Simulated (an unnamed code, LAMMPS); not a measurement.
# Amorphous carbon (207 atoms): cheaper and dearer calculations compared, part 2 of 2

One fixed geometry of amorphous carbon (207 atoms) is solved on a ladder of settings. A setting counts as converged where the r.m.s. difference of forces stays under 1 % of the r.m.s. force.

unnamed code; Kohn-Sham DFT, PBE, PAW (set soft_2), plane waves.

The cell: 207 C. The quench rate of 200 K/ps is many orders above laboratory rates. The starting topology of bonds comes from the classical model. Only the Γ point is sampled, in a cell whose shortest periodic width is 13 Å.

So far. Step 4 (Functional r2SCAN (500 eV)): Forces differ from the reference by 84 meV/Å r.m.s., 5.8 % of their size; the pressure by -3.3 GPa. It took 3.3 min and 17 cycles; the reference's time can't be set against it, since the two runs asked for unlike analyses. Step 5 (Dispersion D4): Forces differ from the reference by 9.0 meV/Å r.m.s., 0.62 % of their size; the pressure by -2.5 GPa.

## (6) Cutoff 300 eV

The basis is cut, and this run measures the price in accuracy. It goes from 420 to 300 eV.

This step: Kohn-Sham DFT, PBE, PAW (set soft_2), plane waves (unnamed code).

Input file input.yaml:

```yaml
crystal:
  lattice:
    - [12.7222, 0.0, 0.0]
    - [0.0, 12.7222, 0.0]
    - [0.0, 0.0, 12.7222]
  atoms:
    [... the 207 atom lines of step 3 ...]
kpoints:
  mp_grid: { grid: [1, 1, 1] }
hamiltonian:
  xc: pbe
scf:
  occupations: { method: gaussian, width: 0.05 }
output:
  forces: true
  stress: true
  populations: true
  dos:
    method: { smearing: { sigma: 0.1 } }
    de: 0.1
    projected: { site_lists: { C: [C] } }
  eigenvalues: true
basis:
  ecutwfc: "300 eV"
```

Command:

```
$ dft run input.yaml --threads 4 --pin off --max-ram 8192MiB --backend cpu --events-out ev --progress --plain --runs-dir out
```

Numbers of over 12 decimals in the logs are rounded to 6 here.

Log:

```text
Warning: basis.ecutwfc = 300 eV is below the records' recommended 420 eV, and the density's cutoff is lower with it unless basis.ecutrho_ratio is high enough to keep the records' density cutoff: compare with a run at a higher cutoff
[...]
Crystal: 207 atoms, lattice volume = 2059.144 Å³
Basis set: ecut = 300 eV, 24207 PW (Γ), exchange–correlation on 144×144×144 points (8 copies of the dense FFT grid, shifted against one another)
Bands: 621, of which v1, the nominal top of the filled ones, is band 414 counted from 1 (413 counted from 0)
Symmetry: 1 space group operations
[...]
k-points: 1
[...]
SCF iter   1: F=—  HF=-51695.219494 eV  |F-HF|=—  |Δ(HF+E_count)|=         —  Δρ=1.88e-2  dr2=1.37e1  ethr=1.77e-3  ⟨swp⟩=5.0  Hψ=2498  notcnv=0  defer=152
[...]
SCF iter  18: F=-51694.376613 eV  HF=-51694.376614 eV  |F-HF|=2.72e-8  |Δ(HF+E_count)|=  8.22e-10  Δρ=8.90e-7  dr2=3.35e-8  ethr=1.21e-11  ⟨swp⟩=22.0  Hψ=3771  notcnv=0
SCF 1 converged in 18 iterations: F = -51694.376613 eV  dr2 = 3.35e-8
[...]
SCF converged after 18 iterations
Free energy (F): -51694.376613 eV
[...]
Internal energy: -51694.225200 eV  (E = F + TS)
E sigma→0 (E₀):  -51694.300907 eV
Entropy (-TS):   -0.151413 eV (-0.731 meV/atom)
Fermi energy:    5.546279 eV
[...]
--- Forces (eV/Å), atoms counted from 1 ---
  atom   1  C     -0.11838665     1.40025834    -0.98859306
  atom   2  C      1.63569324    -2.27683703     0.68761369
  atom   3  C     -1.43639712    -3.26236029    -2.25029150
  atom   4  C     -1.86219804     0.21368889    -1.41280757
  atom   5  C      0.05600233    -2.89038423     0.15549408
  atom   6  C     -1.77249200     0.08257288     2.84033663
  atom   7  C     -0.90048912     2.35625266    -2.12476435
  atom   8  C      0.88876918     2.28741880    -1.10266312
  atom   9  C     -1.61052421    -0.56440387    -0.58720377
  atom  10  C     -0.49333010    -0.98535604    -0.49038226
  atom  11  C      0.44293649     0.17527245     0.20516647
  atom  12  C     -0.78263141    -1.02816307    -1.63205975
  atom  13  C      0.71630358     0.16834265    -1.23075150
  atom  14  C      0.26014003    -0.39499285    -0.00042769
[...]
atom 206  C      0.41179664     1.54129848     0.82423856
  atom 207  C      0.70376746     0.08411696     0.74590997
  max |Σ_I F_I| component: 2.71e-5 eV/Å
--- Stress (GPa, compression-positive) ---
      -18.950827       2.582275      -1.176652
        2.582276     -24.459208       1.425014
       -1.176652       1.425014     -20.754603
  P = ⅓ Tr σ = -21.3882 GPa (-213.882 kbar)
--- Band table (eV) ---
[...]
--- Löwdin populations: 207 sites ---
  site symbol       q [e]
     0      C      3.9956
     1      C      3.9543
     2      C      3.9296
[...]
206      C      3.9334
  spilling = 0.008529 (of n_electrons = 828.000000)
```

The job ended after 56 s (4 threads of Arm Neoverse V2, shared host; peak memory 2.1 GiB; 3.5 min of CPU time).

The program notes that the cutoff lies under the one recommended for these potentials.

Forces differ from the reference by 51 meV/Å r.m.s., 3.5 % of their size, over a tolerance of 1 %; the energy by +116 meV/atom and the pressure by +0.4 GPa. The setting is coarser than the default on purpose.

## (7) Functional r2SCAN (500 eV)

The meta-GGA r2SCAN uses the kinetic energy density as well as the density and its gradient. Besides, the cutoff goes from 420 to 500 eV.

This step: Kohn-Sham DFT, r2SCAN, PAW (set soft_2), plane waves (unnamed code).

input.yaml, the sections that differ from step 6:

```yaml
hamiltonian:
  xc: r2scan
output:
  forces: true
  stress: true
  populations: true
  dos:
    method: { smearing: { sigma: 0.08 } }
    de: 0.1
    projected: { site_lists: { C: [C] } }
  eigenvalues: true
# crystal, kpoints, scf: as in step 6
# basis: removed
```

Log:

```text
[...]
Crystal: 207 atoms, lattice volume = 2059.144 Å³
Basis set: ecut = 500 eV, 52299 PW (Γ), exchange–correlation on 384×384×384 points (64 copies of the dense FFT grid, shifted against one another)
Bands: 621, of which v1, the nominal top of the filled ones, is band 414 counted from 1 (413 counted from 0)
Symmetry: 1 space group operations
[...]
k-points: 1
[...]
SCF iter   1: F=—  HF=-51851.858082 eV  |F-HF|=—  |Δ(HF+E_count)|=         —  Δρ=1.76e-2  dr2=1.24e1  dr2_τ=2.55e1  ethr=1.77e-3  ⟨swp⟩=5.0  Hψ=2503  notcnv=0  defer=159
[...]
SCF iter  16: F=—  HF=-51853.912203 eV  |F-HF|=—  |Δ(HF+E_count)|=   1.73e-8  Δρ=2.08e-6  dr2=1.63e-7  dr2_τ=3.06e-9  ethr=4.95e-11  ⟨swp⟩=2.0  Hψ=504  notcnv=0  defer=191
SCF iter  17: F=-51853.912203 eV  HF=-51853.912203 eV  |F-HF|=5.90e-8  |Δ(HF+E_count)|=   8.17e-9  Δρ=1.33e-6  dr2=7.31e-8  dr2_τ=1.38e-9  ethr=1.21e-11  ⟨swp⟩=21.0  Hψ=4078  notcnv=0
SCF 1 converged in 17 iterations: F = -51853.912203 eV  dr2 = 7.31e-8
[...]
SCF converged after 17 iterations
Free energy (F): -51853.912203 eV
[...]
Internal energy: -51853.772051 eV  (E = F + TS)
E sigma→0 (E₀):  -51853.842127 eV
Entropy (-TS):   -0.140152 eV (-0.677 meV/atom)
Fermi energy:    5.458003 eV
[...]
Σ components = -51853.912203   (vs F -51853.912203, Δ=0.00e0)
--- Forces (eV/Å), atoms counted from 1 ---
  atom   1  C     -0.14518955     1.48052001    -0.98105358
  atom   2  C      1.53342230    -2.66855239     0.48481115
  atom   3  C     -1.34381207    -3.25967521    -2.37667896
  atom   4  C     -1.91770336     0.16686868    -1.51727238
[...]
atom 207  C      0.71074126     0.11907192     0.78465919
  max |Σ_I F_I| component: 1.47e-4 eV/Å
--- Stress (GPa, compression-positive) ---
      -22.504404       2.550300      -1.180882
        2.550300     -28.139097       1.405863
       -1.180882       1.405862     -24.508236
  P = ⅓ Tr σ = -25.0506 GPa (-250.506 kbar)
--- Band table (eV) ---
[...]
--- Löwdin populations: 207 sites ---
  site symbol       q [e]
     0      C      3.9999
     1      C      3.9546
     2      C      3.9239
[...]
206      C      3.9344
  spilling = 0.008582 (of n_electrons = 828.000000)
```

Wall time 3.5 min (4 threads); peak memory 6.2 GiB; 14 min of CPU time.

Forces differ from the reference by 84 meV/Å r.m.s., 5.8 % of their size; the pressure by -3.3 GPa. It took 3.5 min and 17 cycles; the reference's time can't be set against it, since the two runs asked for unlike analyses.

## (8) Other settings

Changed here: basis.xc_grid = 1, scf.lower_state_search = "off", scf.occupations.method = "tetrahedron_uncorrected" and scf.occupations.width removed.

This step: Kohn-Sham DFT, PBE, PAW (set soft_2), plane waves (unnamed code).

input.yaml, the sections that differ from step 7:

```yaml
hamiltonian:
  xc: pbe
scf:
  occupations: { method: tetrahedron_uncorrected }
  lower_state_search: "off"
output:
  forces: true
  stress: true
  populations: true
  dos:
    method: { smearing: { sigma: 0.1 } }
    de: 0.1
    projected: { site_lists: { C: [C] } }
  eigenvalues: true
basis:
  xc_grid: 1
# crystal, kpoints: as in step 7
```

Log:

```text
Warning: scf.occupations.method: one k-point leaves the tetrahedra no width, so the bands are filled by fermi_dirac at 0.0002 eV. In a gap the Fermi level, from which typed energy windows count, stands in the middle, and a product that sums over its own mesh keeps the tetrahedra and counts from the valence top. [...]
[...]
Crystal: 207 atoms, lattice volume = 2059.144 Å³
Basis set: ecut = 420 eV, 40243 PW (Γ)
Bands: 621, of which v1, the nominal top of the filled ones, is band 414 counted from 1 (413 counted from 0)
Symmetry: 1 space group operations
[...]
k-points: 1
[...]
SCF iter   1: F=—  HF=-51719.416223 eV  |F-HF|=—  |Δ(HF+E_count)|=         —  Δρ=1.70e-2  dr2=1.41e1  ethr=1.77e-3  ⟨swp⟩=6.0  Hψ=2683  notcnv=0  defer=103
[...]
SCF iter  66: F=—  HF=-51718.209447 eV  |F-HF|=—  |Δ(HF+E_count)|=   1.43e-9  Δρ=1.67e-6  dr2=1.36e-7  ethr=3.30e-11  ⟨swp⟩=1.0  Hψ=430  notcnv=0  defer=191
SCF iter  67: F=-51718.209447 eV  HF=-51718.209447 eV  |F-HF|=1.85e-8  |Δ(HF+E_count)|=   2.39e-9  Δρ=1.04e-6  dr2=3.98e-8  ethr=1.21e-11  ⟨swp⟩=21.0  Hψ=3471  notcnv=0
SCF 1 converged in 67 iterations: F = -51718.209447 eV  dr2 = 3.98e-8
[...]
SCF converged after 67 iterations
Free energy (F): -51718.209447 eV
[...]
Internal energy: -51718.209132 eV  (E = F + TS)
E sigma→0 (E₀):  -51718.209290 eV
Entropy (-TS):   -0.000315 eV (-0.002 meV/atom)
Fermi energy:    5.522902 eV
[...]
Σ components = -51718.209447   (vs F -51718.209447, Δ=0.00e0)
--- Forces (eV/Å), atoms counted from 1 ---
  atom   1  C     -0.12369291     1.41100793    -0.93056418
  atom   2  C      1.53091232    -2.45085960     0.55733902
  atom   3  C     -1.39812343    -3.11063531    -2.17295279
  atom   4  C     -1.84500571     0.15242002    -1.46377628
[...]
atom 207  C      0.59512909     0.16147435     0.71300236
  max |Σ_I F_I| component: 4.69e-4 eV/Å
--- Stress (GPa, compression-positive) ---
      -19.357633       2.443530      -1.108109
        2.443530     -24.819051       1.392700
       -1.108109       1.392701     -21.188182
  P = ⅓ Tr σ = -21.7883 GPa (-217.883 kbar)
--- Band table (eV) ---
[...]
--- Löwdin populations: 207 sites ---
  site symbol       q [e]
     0      C      3.9947
     1      C      3.9561
     2      C      3.9300
[...]
206      C      3.9314
  spilling = 0.008462 (of n_electrons = 828.000000)
```

Run time: 2.6 min. Hardware: 4 threads; peak memory 3.1 GiB; 10 min of CPU time.

Notices of the run: tetrahedra set aside.

The program set the tetrahedra aside and kept another filling, so they aren't tested. Forces differ from the reference by 39 meV/Å r.m.s., 2.7 % of their size; the energy by +0.52 meV/atom. It took 2.6 min and 67 cycles; the reference's time can't be set against it, since the two runs asked for unlike analyses.

## (9) Cost against change

Differences are against the plane-wave reference (Kohn-Sham DFT, PBE, PAW (set soft_2), plane waves), whose r.m.s. force component is 1.46 eV/Å. Energies are set beside the reference only for runs with its functional, potentials and electron count. The program adds a Pulay correction for the finite basis to its stress, so pressure follows the cutoff otherwise than in a code without one. Times are for 4 threads of Arm Neoverse V2, shared host. The reference's time includes ELF and grids, which some other runs skip.

```csv
run,"Δ force, r.m.s. (meV/Å)",share of r.m.s. force (%),Δ energy (meV/atom),Δ pressure (GPa),cycles,time,host memory (GiB)
reference,-,-,-,-,17,85 s,3.3
functional r2SCAN (500 eV),84.1,5.76,-,-3.26,17,3.3 min,6.2
dispersion D4,9.00,0.616,-,-2.46,17,82 s,3.2
cutoff 300 eV,51.1,3.50,116,0.4,18,56 s,2.1
functional r2SCAN (500 eV),84.1,5.76,-,-3.26,17,3.5 min,6.2
"basis.xc_grid = 1, scf.lower_state_search = "off", scf.occupations.method = "tetrahedron_uncorrected" and scf.occupations.width removed",39.4,2.69,0.522,-1.0e-4,67,2.6 min,3.1
```

## (10) What the reference run shows

With the settings judged, the reference run is read for its physics.

Neighbours are counted within 1.85 Å (C-C).

Length of the force by element and coordination:

```csv
element,coordination,atoms,mean length of the force (eV/Å),spread,least,most
C,all,207,2.32,1.02,0.482,5.55
C,2,11,3.29,0.635,1.76,4.19
C,3,188,2.30,1.00,0.482,5.55
C,4,8,1.33,0.555,0.599,2.35
```

Intrinsic-atomic-orbital charges by element and coordination:

```csv
element,coordination,atoms,mean charge (e),spread,least,most
C,all,207,0,0.0301,-0.109,0.0937
C,2,11,-0.065,0.0312,-0.109,-0.0014
C,3,188,0.0028,0.0257,-0.0677,0.0937
C,4,8,0.0242,0.0098,0.0165,0.0492
```

Density of states as counts of states in windows of 1 eV (from the Fermi level), total and the larger projections:

```csv
from (eV),to (eV),total,C p,C s
-18,-17,28.4,6.2,21.9
-17,-16,35.9,10.1,25.5
-16,-15,37.5,12.2,24.9
-15,-14,35.3,13.6,21.4
-14,-13,33.2,15.0,18.0
-13,-12,35.9,18.9,16.7
-12,-11,34.3,20.3,13.6
-11,-10,36.3,24.3,11.7
-10,-9,37.2,27.8,9.1
-9,-8,49.6,41.6,7.5
-8,-7,66.9,60.9,5.4
-7,-6,77.9,73.4,3.9
-6,-5,66.5,63.4,2.7
-5,-4,38.7,36.9,1.6
-4,-3,35.3,33.2,1.9
-3,-2,51.0,47.9,2.8
-2,-1,54.9,51.4,3.2
-1,0,60.7,56.2,3.9
0,1,53.2,49.2,3.3
1,2,44.0,40.4,2.8
2,3,47.0,42.8,3.0
3,4,37.7,33.6,2.7
4,5,26.8,22.7,2.6
```

The curve was stored every 0.100 eV, coarse against its broadening of 0.08 eV, so these counts are rough.

Between -19 and -18 eV lie 15 more states.

The levels nearest the highest filled one (over half full), pooled over k-points and spins:

```csv
level less the highest filled one (eV),occupation
-0.130,2
-0.0786,1.99
-0.0712,1.98
-0.0217,1.63
-0.0026,1.27
0,1.22
0.0166,0.847
0.0209,0.752
0.0536,0.214
0.0672,0.104
0.134,0
0.157,0
```

ELF in the ab plane at fractional z = 0.259, with atoms of C within 0.2 Å of it. It is the smooth field of the valence electrons, not physical close to the nuclei.

Ten even steps from '0' (0.00) to '9' (0.91), each cell a mean:
```
8776314766643476357310134321256789867
9459657845985797468520000000012478449
7579758855762476544310000011100036668
3467777521378862100000012456641014643
0012443100477566420002467886674112321
0000122101685378741026867983375100111
0002566544688555531038842896564100000
0004785576555321110025776664321000000
2124897665467765300012233310134321233
6576468621266347510133200003676665578
5598348620267566521355410136862487589
5477667510146543321234322566897676578
6542123200011100100001224662476422235
2101100000023442100000012578873100012
0135641000257666410000001478753100000
2477763123578426641000002565455531000
3664575577679767641000001233467773000
2677786599657753210000000001578873100
0255566566555310000000000002689741000
0001123321111000000000110002576432110
0000123443210000000013565311222234542
0000256656751000000025897644332357752
0000147524751013420014887654578558730
2331015888620147763101577643588427731
```
Columns run along a (12.7 Å), rows up along b (12.7 Å). Atoms in or near the plane, at fractional coordinates: C at (0.37, 0.34), C at (0.74, 0.76), C at (0.36, 0.58), C at (0.44, 0.95), C at (0.86, 0.01), C at (0.82, 0.55), C at (0.12, 0.56), C at (0.64, 0.72), C at (0.22, 0.06), C at (0.74, 0.46), C at (0.34, 0.77), C at (0.33, 0.89).

Electrostatic potential energy in the ab plane at fractional z = 0.259, with atoms of C within 0.2 Å of it. With pseudopotentials it is smooth inside the atoms' cores, unlike the true potential.

Values in eV, 13 rows by 16 columns, each cell a mean:
```
-17  -6   1 -27 -18  -6 -19 -36   4   9   9  10   8  -1 -15 -22
-13 -13 -18   0  -6 -36  -4   3   9  10  10  10   9   8   0  -6
  9   8   7   9   4 -31  -9   9  10   8   1 -10 -19   6   8   9
 10  10   2   3   1 -13   0   9  10  -5 -39 -16 -17   7   9  10
  9   4 -15  -8   0  -7  -1   9   9   6   2   8   7   4   8   9
-20 -25 -31   6   6 -25 -22   7   9   8   9   8 -12 -38  -7  -7
-19   0   4   9  10   8   7   8   9   9   7 -20 -24  -3   4  -1
  7   7   9  10  10   3  -2   7  10  10   8  -7  -8   8  10   9
  2 -22  -1   5  -1 -21 -31   6  10  10  10   6   2   2   9   9
  4 -16  -8 -17 -22  -5   5   9  10  10  10   9  -1 -15   6   9
 10   9   6   2   6   8  10  10  10  10  10   9   4  -1   7   9
 10  10   7 -17  -3   9  10  10   9   5  -4   5   5   4   4   9
  9   9   6 -27  -9   8   6   3   7   2 -13   2   0 -30 -20   7
```
Columns run along a (12.7 Å; values clipped at the 3rd and 97th percentile), rows up along b (12.7 Å). Atoms in or near the plane, at fractional coordinates: C at (0.37, 0.34), C at (0.74, 0.76), C at (0.36, 0.58), C at (0.44, 0.95), C at (0.86, 0.01), C at (0.82, 0.55), C at (0.12, 0.56), C at (0.64, 0.72), C at (0.22, 0.06), C at (0.74, 0.46), C at (0.34, 0.77), C at (0.33, 0.89).

Forces differ by site in this geometry: C atoms with 2 neighbours bear 3.3 eV/Å on average, against 2.3 eV/Å for those with 3. Intrinsic-atomic-orbital charges run from -0.11 to +0.09 e. Within 0.4 eV of the Fermi level the largest share is C p (93 % of the projected weight).

## (11) Distances and neighbours

Bonds and neighbours are counted at the geometry of the runs.

Density 2.00 g/cm³, 9.948 Å³ an atom.

Pair distribution function in bins of 0.2 Å:

```csv
r (Å),total
1.30,0.02
1.50,4.92
1.70,0.27
1.90,0.00
2.10,0.00
2.30,0.14
2.50,2.02
2.70,1.47
2.90,0.63
3.10,0.83
3.30,1.01
3.50,1.00
3.70,1.04
3.90,1.21
4.10,0.89
4.30,0.85
4.50,1.08
4.70,0.99
4.90,1.06
5.10,1.03
5.30,1.00
5.50,0.96
5.70,1.01
5.90,0.98
6.10,1.02
6.30,0.98
```

Bonds by pair of elements; cutoffs follow the first minimum of g(r), held within bounds set by covalent radii, and pairs that aren't listed don't count as bonded:

```csv
pair A-B,cutoff (Å),bonds,mean length (Å),spread (Å),shortest (Å),B about A,A about B
C-C,1.85,309,1.51,0.054,1.40,2.99,2.99
```

How many atoms have how many bonded neighbours:

```csv
element,mean,2,3,4
C,2.99,11,188,8
```

Rings of the network by King's shortest-path rule, up to 12 atoms, one path for each pair of neighbours; H, halogens, alkali and alkaline-earth atoms are left out, and the last column divides by all other atoms, bonded or not:

```csv
ring size (atoms),rings,per network atom
5,2,0.01
6,16,0.077
7,21,0.101
8,24,0.116
9,27,0.13
10,24,0.116
11,21,0.101
12,9,0.043
```

By these cutoffs 91 % of C atoms have 3 bonded neighbours. Read as hybridisation, 4 % of the carbon is sp3 and 91 % sp2. Rings of 9 atoms are the most common (19 % of those counted); sizes run from 5 to 12, where the search stops.

A closer look about C128, which bears the longest force: 10 atoms, nearest first, numbered in the order of the input, with positions taken from that point.

```csv
atom,x,y,z,distance (Å),bonds,intrinsic-atomic-orbital charge (e),Fx,Fy,Fz (eV/Å)
C128,0.00,0.00,0.00,0.00,3,0.02,0.28,-5.01,2.37
C199,0.47,0.53,-1.26,1.45,3,-0.02,0.25,0.17,1.35
C125,-0.96,0.95,0.61,1.48,3,-0.01,1.73,-0.13,-0.90
C106,0.23,-1.43,0.38,1.50,3,-0.02,-0.31,3.41,-0.12
C150,-0.39,0.34,-2.39,2.44,3,0.03,-1.49,1.34,-1.73
C175,-0.38,2.29,0.80,2.45,3,0.03,1.46,0.99,-0.75
C39,1.03,1.88,-1.27,2.49,3,0.03,-0.76,2.02,-0.25
C115,-2.23,1.13,-0.06,2.50,3,0.01,-1.29,1.78,-0.56
C77,0.83,-2.34,-0.79,2.61,4,0.02,-1.00,0.58,0.32
C204,0.28,-1.90,1.87,2.68,3,0.00,-0.74,-0.11,-1.76
```

The column of bonds counts only the pairs C-C within 1.85 Å; other neighbours, such as metal atoms beside each other in a compound, aren't counted, and periodic images can show an atom twice.

## (12) Outcome

| Quantity | Value |
| --- | --- |
| free energy per atom | -249.8469 eV/atom |
| pressure | -21.79 GPa |
| r.m.s. force component | 1.46 eV/Å |
| wall time of the 6 DFT runs | 13 min |

In words: No finished run tests a higher cutoff or a denser k-mesh on its own, so convergence there is open, and in a cell without a clear gap sampling can be the largest error. Of the numerical variants, basis.xc_grid = 1, scf.lower_state_search = "off", scf.occupations.method = "tetrahedron_uncorrected" and scf.occupations.width removed (2.7 %) and cutoff 300 eV (3.5 %) lie over 1 %. Among the changes of functional, dispersion, potentials or spin set against this reference, functional r2SCAN (500 eV) moves the forces most, by 84 meV/Å r.m.s. (5.8 %).

7 levels are partly filled, by over 2 % (at Γ alone): no clear gap opens at this level. Levels of broken or missing bonds inside a gap of the host would look the same. Forces differ by site in this geometry: C atoms with 2 neighbours bear 3.3 eV/Å on average, against 2.3 eV/Å for those with 3. By these cutoffs 91 % of C atoms have 3 bonded neighbours. Read as hybridisation, 4 % of the carbon is sp3 and 91 % sp2.

**Limits.** The geometry was minimised with a classical potential after classical dynamics and isn't relaxed at this level: its force components are 1.5 eV/Å r.m.s. The stress is far from hydrostatic: its diagonal is -19.4, -24.8, -21.2 GPa, compression counted positive. The pressure of -22 GPa belongs to a cell and atoms that aren't relaxed at this level.

[Logs are printed without paths, hosts, clocks, repeated set-up lines and the standing remarks that a program may print on its own settings, such as how far it seeks lower states.]

[Hosts, paths, dates, database ids (printed as entryN), source tags and the programs' standing remarks are cut or masked in the printed files.]
